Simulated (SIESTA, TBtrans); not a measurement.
# 21 atomic layers of ZnSe(001), Se-terminated, between Pd(100) leads (relaxed at zero bias, lead layers held): electron transport, part 2 of 3

Aim: how much does the transmission of 21 atomic layers of ZnSe(001), Se-terminated, between Pd(100) leads (relaxed at zero bias, lead layers held) hang on the level of theory, and what does each level cost? The current runs along the third cell vector; the first and last atoms are layers of the leads.

SIESTA 5.4.2 and TBtrans 5.4.2; PBE, numerical atomic orbitals (DZP), PseudoDojo norm-conserving files converted to PSML; other levels are named step by step (the session's first sound run).

So far. Step 2 (Relaxation with the leads held): The path lists 4 of the run's 5 geometries; the energy of the last one is missing from the table. From the first geometry to the last the energy changes by -0.153 eV. Step 3 (The electrode): SIESTA lists orbital radii in bohr. The longest on the lead's atoms, 7.50 bohr, is 3.97 Å, so two such orbitals overlap up to 7.94 Å; the nearest atoms of layers two apart are 10.05 Å apart.

In doubt: a PseudoDojo file used here is known to give poor structures and forces, which bears on pressures, cells, forces and phonons.

### 4. The junction at zero bias, case PBE, DZP, periodic

This step: PBE, numerical atomic orbitals (DZP), PseudoDojo norm-conserving files converted to PSML; periodic run of the junction (SIESTA 5.4.2).

System of this step: 21 atomic layers of ZnSe(001), Se-terminated, between Pd(100) leads as built, then relaxed. The cell holds 47 atoms: 26 Pd, 11 Se and 10 Zn. Cell: a = 3.940 Å, b = 3.940 Å, c = 56.700 Å, α = 90.0°, β = 90.0°, γ = 90.0°. Regions: left electrode layer, 8 atoms (8 Pd); scattering region, 31 atoms (10 Pd, 11 Se and 10 Zn); right electrode layer, 8 atoms (8 Pd). The structure's axis is c.

The junction runs as a periodic cell, and its Hamiltonian is saved for the transmission.

DEV.fdf

```
SystemLabel DEV
NumberOfAtoms 47
NumberOfSpecies 3
%block ChemicalSpeciesLabel
  1 46 Pd
  2 34 Se
  3 30 Zn
%endblock ChemicalSpeciesLabel
LatticeConstant 1.0 Ang
%block LatticeVectors
  3.940000 0.000000 0.000000
  0.000000 3.940000 0.000000
  0.000000 0.000000 56.700435
%endblock LatticeVectors
AtomicCoordinatesFormat Ang
%block AtomicCoordinatesAndAtomicSpecies
  0.000000 0.000000 0.985000 1
  1.970000 1.970000 0.985000 1
  1.970000 0.000000 2.955000 1
  0.000000 1.970000 2.955000 1
  0.000000 0.000000 4.925000 1
  1.970000 1.970000 4.925000 1
  1.970000 0.000000 6.895000 1
  0.000000 1.970000 6.895000 1
  0.000000 0.000000 8.886070 1
  1.970000 1.970000 8.831846 1
  1.970000 -0.000000 10.752105 1
  0.000000 1.970000 10.915455 1
  0.000000 -0.000000 12.601024 2
  1.970000 -0.000000 14.126539 3
  1.970000 1.970000 15.594046 2
  0.000000 1.970000 17.067054 3
  0.000000 0.000000 18.528469 2
  1.970000 -0.000000 20.003340 3
  1.970000 1.970000 21.473559 2
  -0.000000 1.970000 22.946924 3
  0.000000 -0.000000 24.419809 2
  1.970000 -0.000000 25.892446 3
  1.970000 1.970000 27.365234 2
  0.000000 1.970000 28.838631 3
  -0.000000 -0.000000 30.310427 2
  1.970000 0.000000 31.782955 3
  1.970000 1.970000 33.257537 2
  0.000000 1.970000 34.726512 3
  0.000000 -0.000000 36.202063 2
  1.970000 -0.000000 37.664341 3
  1.970000 1.970000 39.136685 2
  0.000000 1.970000 40.603213 3
  -0.000000 -0.000000 42.130807 2
  1.970000 0.000000 43.814956 1
  0.000000 1.970000 43.977902 1
  0.000000 -0.000000 45.844817 1
  1.970000 1.970000 45.899849 1
  1.970000 -0.000000 47.841591 1
  0.000000 1.970000 47.835649 1
  0.000000 0.000000 49.805435 1
  1.970000 1.970000 49.805435 1
  1.970000 0.000000 51.775435 1
  0.000000 1.970000 51.775435 1
  0.000000 0.000000 53.745435 1
  1.970000 1.970000 53.745435 1
  1.970000 0.000000 55.715435 1
  0.000000 1.970000 55.715435 1
%endblock AtomicCoordinatesAndAtomicSpecies
XC.Functional GGA
XC.Authors PBE
PAO.BasisSize DZP
PAO.EnergyShift 0.01 Ry
PAO.SplitNorm 0.15
Mesh.Cutoff 300 Ry
ElectronicTemperature 300 K
Spin non-polarized
MaxSCFIterations 200
SCF.MustConverge true
SCF.DM.Tolerance 0.0001
SCF.H.Tolerance 0.001 eV
SCF.Mixer.Method Pulay
SCF.Mixer.Weight 0.05
SCF.Mixer.History 10
WriteMullikenPop 1
%block kgrid.MonkhorstPack
  6 0 0 0.0
  0 6 0 0.0
  0 0 2 0.0
%endblock kgrid.MonkhorstPack
%block TS.Elecs
  Left
  Right
%endblock TS.Elecs
%block TS.Elec.Left
  HS ELEC.TSHS
  DM-init bulk
  chemical-potential Left
  semi-inf-direction -A3
  electrode-position 1
  bulk true
  Eta 0.0001 eV
  Out-of-core true
  tbt.Out-of-core false
%endblock TS.Elec.Left
%block TS.Elec.Right
  HS ELEC.TSHS
  DM-init bulk
  chemical-potential Right
  semi-inf-direction +A3
  electrode-position end -1
  bulk true
  Eta 0.0001 eV
  Out-of-core true
  tbt.Out-of-core false
%endblock TS.Elec.Right
%block TS.ChemPots
  Left
  Right
%endblock TS.ChemPots
%block TS.ChemPot.Left
  mu V/2
  contour.eq
    begin
      C-Left
      T-Left
    end
%endblock TS.ChemPot.Left
%block TS.Contour.C-Left
  part circle
  from -150.0 eV + V/2 to -10 kT + V/2
  points 40
  method g-legendre
%endblock TS.Contour.C-Left
%block TS.Contour.T-Left
  part tail
  from prev to inf
  points 10
  method g-fermi
%endblock TS.Contour.T-Left
%block TS.ChemPot.Right
  mu -V/2
  contour.eq
    begin
      C-Right
      T-Right
    end
%endblock TS.ChemPot.Right
%block TS.Contour.C-Right
  part circle
  from -150.0 eV - V/2 to -10 kT - V/2
  points 40
  method g-legendre
%endblock TS.Contour.C-Right
%block TS.Contour.T-Right
  part tail
  from prev to inf
  points 10
  method g-fermi
%endblock TS.Contour.T-Right
TS.Elecs.Neglect.Principal true
TS.Contours.Eq.Pole 2.5 eV
%block TS.Contours.nEq
  neq
%endblock TS.Contours.nEq
%block TS.Contour.nEq.neq
  part line
  from -|V|/2 - 5 kT to |V|/2 + 5 kT
  delta 0.02 eV
  method mid-rule
%endblock TS.Contour.nEq.neq
Diag.ParallelOverK true
SaveElectrostaticPotential true
DM.UseSaveDM true
SolutionMethod diagon
TS.HS.Save true
```

Run with:

```sh
OMP_NUM_THREADS=1 mpirun -n 4 siesta DEV.fdf > periodic.scf0.out
```

The program printed:

```text
[set-up: chosen lines alone; mixer, timer, moment and ruler lines and repeats of a warning are left out throughout]
                           *  WELCOME TO SIESTA  *
reinit: Reading from file DEV.fdf
reinit: System Label: DEV
Semicore shell(s) with  8 electrons included in the valence for Pd
Semicore shell(s) with 10 electrons included in the valence for Se
Semicore shell(s) with  8 electrons included in the valence for Zn
# WARNING: This information might be incomplete!
siesta: System type = bulk
initatomlists: Number of atoms, orbitals, and projectors:     47   882   846
redata: Spin configuration                          = none
redata: Mesh Cutoff                                 =   300.0000 Ry
redata: Max. number of SCF Iter                     =      200
Total number of electrons:   844.000000
siesta: k-grid: Number of k-points = 46
Attempting to read DM from file... Failed...
InitMesh: MESH = 48 x 48 x 600 = 1382400
InitMesh: Mesh cutoff (required, used) =   300.000   309.479 Ry
[...]
iscf     Eharris(eV)        E_KS(eV)     FreeEng(eV)     dDmax    Ef(eV) dHmax(eV)
   scf:    1   -61053.366133  -146393.216951  -146393.417644  1.222354 -0.882418**********
   scf:    2 11961994.115632  3603330.510308  3603330.251858482.067364 12.325499**********
   scf:    3 -1072569.519352  -103945.836934  -103945.968660476.700982 -0.129272**********
   scf:    4  -199933.290547  -181251.416804  -181251.529764  3.852915 -1.419384805.992020
   scf:    5  -187161.788199  -188446.621480  -188446.735026  2.887730 -2.010726172.197894
   scf:    6  -149790.089894  -176813.576843  -176813.644642  1.184913 -3.102450946.789032
   scf:    7  -188204.956407  -183187.153280  -183187.234035  0.390672 -3.297460665.556972
   scf:    8  -183797.227753  -183494.588221  -183494.668051  0.025103 -3.318967647.097466
   scf:    9  -185629.023930  -184752.696238  -184752.765852  0.323815 -3.375284587.204411
   scf:   10  -181816.416111  -187586.660201  -187586.738671  1.118784 -2.041656296.378775
   scf:   11  -188474.664593  -188718.553377  -188718.679565  1.086160 -3.198525126.974535
   scf:   12  -175515.308153  -184602.258719  -184602.347842  2.324151 -1.604321596.293834
   scf:   13  -189791.123984  -188769.402139  -188769.548706  2.372234 -3.294004 94.598839
   scf:   14  -185165.083117  -187779.736843  -187779.852484  0.278774 -3.755621326.393774
   scf:   15  -187526.125227  -187837.768524  -187837.864171  0.290706 -4.051017308.166588
   scf:   16  -188682.068189  -188801.398439  -188801.552098  0.280355 -3.570950 90.760333
   scf:   17  -186938.904169  -188372.570967  -188372.691658  0.227921 -3.768898207.063057
   scf:   18  -186165.174915  -188237.439645  -188237.511266  0.313966 -3.562343235.631183
   scf:   19  -188242.342480  -188240.103713  -188240.179147  0.015490 -3.532083235.691353
   scf:   20  -188278.335312  -188857.226872  -188857.380801  0.327713 -3.553450 86.819362
   scf:   21  -188545.564781  -188859.536291  -188859.667014  0.198114 -3.942440 85.119988
   scf:   22  -188857.398079  -188903.982005  -188904.137887  0.170526 -3.773339 68.701861
   scf:   23  -188970.985100  -188966.181661  -188966.351973  0.092962 -3.885717 27.690620
   scf:   24  -188951.734517  -188963.965966  -188964.132566  0.080346 -3.945976 30.639755
[... further lines left out ...]
   scf:   37  -188977.530272  -188977.539916  -188977.726925  0.010281 -3.643469  1.082496
   scf:   38  -188977.522293  -188977.543031  -188977.730573  0.007138 -3.609123  1.151852
   scf:   39  -188977.555440  -188977.562410  -188977.749979  0.005874 -3.614467  0.443883
   scf:   40  -188977.555882  -188977.559759  -188977.747451  0.001035 -3.608881  0.624769
   scf:   41  -188977.564224  -188977.565401  -188977.752987  0.001195 -3.610141  0.124211
   scf:   42  -188977.566252  -188977.565937  -188977.753512  0.001087 -3.608883  0.079938
   scf:   43  -188977.565876  -188977.565967  -188977.753512  0.000485 -3.608322  0.114038
   scf:   44  -188977.566183  -188977.566203  -188977.753707  0.000660 -3.607258  0.049290
   scf:   45  -188977.565907  -188977.566177  -188977.753679  0.000479 -3.607115  0.069365
   scf:   46  -188977.566366  -188977.566327  -188977.753794  0.000339 -3.606423  0.017083
   scf:   47  -188977.566357  -188977.566347  -188977.753804  0.000171 -3.606228  0.012793
   scf:   48  -188977.566362  -188977.566355  -188977.753809  0.000090 -3.605960  0.009102
   scf:   49  -188977.566352  -188977.566355  -188977.753809  0.000053 -3.605979  0.008185
   scf:   50  -188977.566377  -188977.566367  -188977.753817  0.000121 -3.605612  0.006641
   scf:   51  -188977.566387  -188977.566377  -188977.753822  0.000131 -3.605208  0.008151
   scf:   52  -188977.566391  -188977.566385  -188977.753823  0.000114 -3.604929  0.015326
   scf:   53  -188977.566393  -188977.566390  -188977.753827  0.000106 -3.604901  0.007445
   scf:   54  -188977.566403  -188977.566396  -188977.753828  0.000062 -3.604749  0.006991
   scf:   55  -188977.566400  -188977.566399  -188977.753828  0.000024 -3.604697  0.003039
   scf:   56  -188977.566399  -188977.566399  -188977.753828  0.000009 -3.604669  0.003342
   scf:   57  -188977.566400  -188977.566400  -188977.753829  0.000022 -3.604610  0.001560
   scf:   58  -188977.566400  -188977.566400  -188977.753829  0.000013 -3.604628  0.002309
   scf:   59  -188977.566402  -188977.566401  -188977.753829  0.000025 -3.604617  0.001753
   scf:   60  -188977.566401  -188977.566401  -188977.753829  0.000017 -3.604593  0.000773
SCF Convergence by DM+H criterion
max |DM_out - DM_in|         :     0.0000167006
max |H_out - H_in|      (eV) :     0.0007727102
SCF cycle converged after 60 iterations
[...]
siesta: E_KS(eV) =          -188977.5664
[...]
Max    0.119519    constrained
[...]
siesta: Final energy (eV):
siesta:  Band Struct. =  -29797.444922
siesta:       Kinetic =   80906.706368
siesta:       Hartree =  252570.839129
siesta:         Edftu =       0.000000
siesta:       Eso     =       0.000000
siesta:    Ext. field =       0.000000
siesta:         Exch. =  -26801.568597
siesta:         Corr. =   -1540.692777
siesta:     Bulk bias =       0.000000
siesta:   Exch.-corr. =  -28342.261374
siesta:  Ion-electron = -591467.924129
siesta:       Ion-ion =   97355.073605
siesta:       Ekinion =       0.000000
siesta: D3 dispersion =       0.000000
siesta:         Total = -188977.566401
siesta:         Fermi =      -3.604593
[...]
WARNING: BASIS_ENTHALPY and BASIS_HARRIS_ENTHALPY files are deprecated. They will be removed in future releases.
[...]
Job completed
Job completed
```

It took 38 min on 4 MPI ranks of Arm Neoverse V1, shared host; peak memory 1.8 GiB.

This step gave:

* free energy: -188977.7538 eV
* Fermi energy: -3.605 eV
* orbitals: 882
* lead step: -0.003131 eV

This run is periodic; the leads' self-energies come in only at the next step. Counted from each run's Fermi level, the end layer's on-site energies lie 0.0031 eV from those of the bulk electrode, a small step on average.

### 5. Transmission at zero bias, case PBE, DZP, periodic

This step: PBE, numerical atomic orbitals (DZP), PseudoDojo norm-conserving files converted to PSML; Hamiltonian of the periodic cell between leads' self-energies (TBtrans 5.4.2).

With the Hamiltonian fixed, the transmission follows on an energy grid along the real axis; no further self-consistency is needed.

TBT.fdf

```
TS.Voltage 0 eV
TBT.HS DEV.TSHS
%block TBT.k
  8 0 0 0.0
  0 8 0 0.0
  0 0 1 0.0
%endblock TBT.k
%block TBT.Contour.line
  from -1.02 eV to 1.02 eV
  delta 0.04 eV
  method mid-rule
%endblock TBT.Contour.line
TBT.T.Bulk true
TBT.DOS.Gf true
TBT.T.Eig 3
TBT.Elecs.Eta 0.0001 eV
%include DEV.fdf
```

Run with:

```sh
OMP_NUM_THREADS=1 mpirun -n 4 tbtrans TBT.fdf > periodic.tbt0.out
```

The program printed:

```text
[set-up: chosen lines alone; mixer, timer, moment and ruler lines and repeats of a warning are left out throughout]
                           *  WELCOME TO TBtrans  *
reinit: Reading from file TBT.fdf
reinit: System Label: DEV
tbt: Number of transport k-points = 34
tbt: Electronic temperature (reference)             =  300.0000 K
tbt: No applied bias
tbt:           >> Electrodes <<
tbt: >> Left
tbt:   Chemical shift                               =    0.000000 eV
tbt:   Electronic temperature                       =  300.000000 K
tbt:   Electrode self-energy imaginary Eta          =  0.1000E-03 eV
tbt: >> Right
tbt:   Chemical shift                               =    0.000000 eV
tbt:   Electronic temperature                       =  300.000000 K
tbt:   Electrode self-energy imaginary Eta          =  0.1000E-03 eV
ts:              >> TBtrans contour <<
 Left principal cell is perfect!
 Right principal cell is perfect!
Region (31): [A]-device
  [ 9 -- 39 ]
  [ 1 -- 8 ]
  [ 9 -- 14 ]
  [ 40 -- 47 ]
  [ 33 -- 39 ]
Region (7): [TRI] device region
tbt: [memory] sum of electrode and sparse: 16.076 MB
tbt: Estimated file size of DEV.TBT.nc: 5.883 MB
[...]
Currents (ensure entire Fermi function window):
Left -> Right, V [V] / I [A]:  0.00000     V /  0.00000     A
Left -> Right, V [V] / P [W]:  0.00000     V /  0.00000     W
```

It took 2.9 min on 4 MPI ranks; peak memory 0.26 GiB.

This step gave:

```yaml
transmission_at_the_fermi_level: 3.21e-4
open_channels_of_the_lead: 3.509
conductance: 3.59e-4 G₀
conductance_per_area: 1.79e11 S/m²
thermopower: -44.21 μV/K
```

One spin. The transmission by energy, zero at the Fermi level:

energy (eV), transmission and a bar:
```
   -1.000     0.0001 
   -0.920     0.0001 
   -0.800     0.0000 
   -0.720     0.0001 
   -0.600     0.0001 
   -0.520     0.0001 
   -0.440     0.0001 
   -0.320     0.0001 
   -0.240     0.0001 
   -0.160     0.0002 
   -0.040     0.0003 
    0.000     0.0003 #
    0.040     0.0004 #
    0.160     0.0012 ##
    0.240     0.0033 ######
    0.320     0.0108 #####################
    0.360     0.0152 #############################
    0.440     0.0115 ######################
    0.520     0.0075 ##############
    0.600     0.0064 ############
    0.720     0.0079 ###############
    0.800     0.0109 #####################
    0.920     0.0157 ##############################
    1.000     0.0154 ##############################
```

At the mean Fermi level; k in fractions of b1, b2. Transmission by k:

```tsv
k1	k2	weight	t
-0.375	0	0.03125	1.00e-6
-0.25	0	0.03125	6.98e-8
-0.125	0	0.03125	2.18e-6
0	0	0.01562	0.02054
0.5	0	0.01562	1.91e-6
-0.375	0.125	0.03125	2.96e-8
-0.25	0.125	0.03125	2.77e-8
-0.125	0.125	0.03125	8.56e-7
0	0.125	0.03125	2.16e-6
0.125	0.125	0.03125	8.56e-7
0.25	0.125	0.03125	2.77e-8
0.375	0.125	0.03125	2.96e-8
0.5	0.125	0.03125	1.98e-8
-0.375	0.25	0.03125	2.16e-10
-0.25	0.25	0.03125	4.76e-9
-0.125	0.25	0.03125	2.83e-8
0	0.25	0.03125	8.03e-8
0.125	0.25	0.03125	2.83e-8
0.25	0.25	0.03125	4.76e-9
0.375	0.25	0.03125	2.16e-10
0.5	0.25	0.03125	4.16e-17
-0.375	0.375	0.03125	6.21e-9
-0.25	0.375	0.03125	2.13e-10
-0.125	0.375	0.03125	3.19e-8
0	0.375	0.03125	9.82e-7
0.125	0.375	0.03125	3.19e-8
0.25	0.375	0.03125	2.13e-10
0.375	0.375	0.03125	6.21e-9
0.5	0.375	0.03125	3.21e-14
-0.375	0.5	0.03125	3.56e-14
-0.25	0.5	0.03125	2.96e-17
-0.125	0.5	0.03125	2.19e-8
0	0.5	0.01562	1.85e-6
0.5	0.5	0.01562	1.24e-12
```

Mulliken DOS an atom, one spin over height of the atomic layer and energy from the Fermi level.

log10 of the mean of each cell in states/eV. Values, 12 rows by 16 columns:
```
-0.9 -1.2 -1.6 -2.0 -2.3 -2.5 -2.5 -2.6 -2.6 -2.4 -2.3 -2.2 -1.8 -1.4 -1.0 -1.0
-1.0 -1.3 -1.7 -2.2 -2.5 -2.8 -2.9 -3.0 -3.0 -2.8 -2.6 -2.3 -1.8 -1.4 -1.1 -1.1
-0.9 -1.2 -1.7 -2.2 -2.6 -2.9 -3.0 -3.0 -2.9 -2.9 -2.8 -2.4 -1.9 -1.4 -1.0 -1.0
-0.9 -1.1 -1.6 -2.2 -2.4 -2.5 -2.6 -2.6 -2.5 -2.5 -2.5 -2.3 -1.8 -1.3 -1.0 -0.9
-0.3 -0.3 -1.4 -1.9 -2.3 -2.6 -2.7 -2.7 -2.6 -2.6 -2.5 -2.2 -1.6 -0.6 -0.4 -0.5
-0.1 -0.5 -1.4 -2.0 -2.5 -3.0 -3.3 -3.4 -3.3 -3.1 -2.8 -2.2 -1.5 -0.8 -0.2  0.3
 0.1 -0.4 -1.3 -1.9 -2.4 -2.9 -3.4 -3.6 -3.4 -3.1 -2.7 -2.1 -1.5 -0.8 -0.1  0.1
 0.1 -0.4 -1.2 -1.9 -2.4 -3.0 -3.5 -3.7 -3.6 -3.2 -2.8 -2.1 -1.4 -0.8  0.0  0.1
 0.0 -0.5 -1.3 -2.0 -2.5 -3.1 -3.6 -3.8 -3.7 -3.3 -2.9 -2.1 -1.5 -0.9 -0.1  0.0
 0.0 -0.5 -1.4 -2.1 -2.5 -3.1 -3.6 -3.9 -3.7 -3.3 -2.9 -2.2 -1.6 -0.9 -0.1  0.0
 0.0 -0.5 -1.4 -2.1 -2.5 -3.0 -3.5 -3.8 -3.6 -3.3 -2.9 -2.2 -1.6 -1.0 -0.1  0.0
 0.0 -0.5 -1.5 -2.1 -2.6 -3.0 -3.4 -3.7 -3.6 -3.2 -2.8 -2.2 -1.6 -1.0 -0.1  0.0
```
Columns: height of the atomic layer (Å) from 8.86 to 47.8 (not evenly spaced); rows upwards: energy from the Fermi level (eV) from -1 to 1.

One spin. Table of open channels of the lead by energy, zero at the Fermi level:

energy (eV), open channels of the lead and a bar from the least value:
```
   -1.000       4.49 ##########################
   -0.960       4.56 ##########################
   -0.880       4.43 #########################
   -0.840       4.25 ########################
   -0.800       4.25 ########################
   -0.720       4.62 ###########################
   -0.680       4.62 ###########################
   -0.640       4.62 ###########################
   -0.560       4.93 ##############################
   -0.520       4.37 #########################
   -0.440       4.50 ##########################
   -0.400       4.49 ##########################
   -0.360       4.43 #########################
   -0.280       4.62 ###########################
   -0.240       4.62 ###########################
   -0.200       4.99 ##############################
   -0.120       4.87 #############################
   -0.080       4.62 ###########################
   -0.040       3.68 ###################
    0.000       3.51 ##################
    0.040       3.01 ##############
    0.080       2.39 #########
    0.120       1.91 #####
    0.200       1.58 ###
    0.240       1.83 #####
    0.280       1.33 #
    0.360       1.26 
    0.400       1.27 
    0.440       1.27 
    0.520       1.27 
    0.560       1.27 
    0.640       1.27 
    0.680       1.27 
    0.720       1.27 
    0.800       1.27 
    0.840       1.27 
    0.880       1.27 
    0.960       1.51 ##
    1.000       1.51 ##
```

One spin; device region. Table of density of states, device by energy, zero at the Fermi level; read off at these points:

```tsv
energy (eV)	density of states, device (states/eV)
-1.000	10.2
-0.960	10.0
-0.880	9.17
-0.840	11.5
-0.800	8.24
-0.720	13.2
-0.680	8.85
-0.640	9.01
-0.560	10.2
-0.520	10.3
-0.440	10.6
-0.400	10.8
-0.360	10.2
-0.280	11.6
-0.240	12.9
-0.200	16.0
-0.120	12.4
-0.080	12.5
-0.040	11.1
0.000	11.0
0.040	10.3
0.080	10.3
0.120	24.8
0.200	4.14
0.240	12.1
0.280	3.26
0.360	1.67
0.400	1.53
0.440	1.44
0.520	1.31
0.560	1.27
0.640	1.22
0.680	1.19
0.720	1.18
0.800	1.15
0.840	1.14
0.880	1.13
0.960	1.78
1.000	1.75
```

Eigenchannel transmission against energy, zero at the Fermi level:

```tsv
energy (eV)	channel 1	channel 2	channel 3
-1.000	5.5e-5	4.0e-7	6.0e-8
-0.920	5.2e-5	2.6e-7	2.0e-8
-0.880	5.1e-5	2.1e-7	1.2e-8
-0.800	5.0e-5	1.4e-7	5.0e-9
-0.720	5.0e-5	9.7e-8	2.3e-9
-0.640	5.3e-5	7.0e-8	1.2e-9
-0.600	5.5e-5	6.1e-8	8.5e-10
-0.520	6.0e-5	6.0e-8	4.5e-10
-0.440	6.9e-5	4.5e-8	2.6e-10
-0.360	8.4e-5	5.4e-8	1.6e-10
-0.320	9.4e-5	5.6e-8	1.2e-10
-0.240	1.2e-4	5.1e-8	6.7e-11
-0.160	1.7e-4	7.8e-8	5.2e-11
-0.120	2.1e-4	7.7e-8	5.6e-11
-0.040	3.0e-4	9.5e-8	4.1e-11
0.000	3.2e-4	8.3e-8	3.6e-11
0.040	4.2e-4	7.6e-8	6.3e-11
0.120	8.1e-4	6.3e-8	6.7e-11
0.160	0.00122	6.9e-8	2.4e-11
0.240	0.00334	8.7e-8	1.9e-11
0.320	0.0108	1.1e-7	2.7e-14
0.360	0.0152	1.3e-7	1.8e-17
0.440	0.0115	1.6e-7	3.5e-18
0.520	0.00748	2.2e-7	3.0e-18
0.600	0.00644	2.8e-7	2.9e-18
0.640	0.00656	3.2e-7	3.1e-18
0.720	0.00789	4.4e-7	3.2e-18
0.800	0.0108	6.0e-7	3.3e-18
0.880	0.0146	8.7e-7	4.8e-18
0.920	0.0157	1.1e-6	9.8e-18
1.000	0.0154	1.6e-6	1.2e-11
```

The conductance is 3.6e-4 G0. That is a thermal mean; T at the Fermi level itself gives 3.2e-4 G0. At the Fermi level one eigenchannel carries it, with T = 3.2e-4 (means over the transverse mesh). The thermopower is negative, since T(E) rises through the Fermi level. A single transverse k-point gives 100 % of T at the Fermi level, so the value hangs on the mesh. By hand: With G0 = 2e²/h = 77.48 µS, G = 3.6e-4 × 77.48 µS = 0.0279 µS, a resistance of 35.9 MΩ a cell. Mott's formula S = −(π²k²T/3e) d ln T/dE has the factor 7.33 µV/K × eV at 300 K; T(−0.05 eV) = 2.85e-4 and T(+0.05 eV) = 4.53e-4 give a slope of 4.65 per eV and S ≈ -34.1 µV/K, against -44.2 from the full integral. Per area that is a resistance of 5.57 Ω µm². The largest transmission lies at normal incidence, 0.021.

(Continued in part 3 of 3.)

[Logs are printed without paths, hosts, clocks, repeated set-up lines and the standing remarks that a program may print on its own settings, such as how far it seeks lower states.]

[Hosts, paths, dates, database ids (printed as entryN), source tags and the programs' standing remarks are cut or masked in the printed files.]

[The hand estimate by Mott's formula is printed only where it lies within 25 % of the full integral.]
